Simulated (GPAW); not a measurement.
**Y2COS MXene monolayer: work function by functional and basis**

The cell holds 5 atoms: 1 S, 2 Y, 1 C and 1 O. Its edges and angles: a = 3.608 Å, b = 3.608 Å, c = 23.508 Å, α = 90.0°, β = 90.0°, γ = 120.0°. Vacuum lies along c.

| Property | Result |
| --- | --- |
| method | GPAW, PAW setups; slab in vacuum (and 2 further levels or steps) |
| program | GPAW 26.7.0 |
| settings of one run | mode pw, cutoff 500 eV, PBE, k mesh (9, 9), fermi-dirac smearing, smearing width 0.05 eV, nbands 160, dipole on, probe 6.8 Å, vac 9 Å |
| cost | 10 runs, 54 min in all on 1 thread of Intel Xeon Platinum 8175M at 2.50GHz (Skylake/Cascade Lake), shared host (the runs of this entry) |
| notes | The relaxation of atoms and cell ran in a fully periodic cell without the dipole layer, so the atoms of this polar layer felt a small spurious field. The layer’s cell and atoms come from the relaxation; spin-orbit coupling and temperature are left out. |
| work function, upper and lower face | 5.175 and 6.805 eV |
| dipole along the normal | 0.102 e Å |

With plane waves and PBE the work function is 5.17 eV on the upper face and 6.80 eV on the lower. The two faces differ by 1.6 eV, the step that the slab's dipole makes (e p/(ε0 A) gives 1.6 eV), so the dipole layer is needed.

[Hosts, paths, dates, database ids (printed as entryN), source tags and the programs' standing remarks are cut or masked in the printed files.]
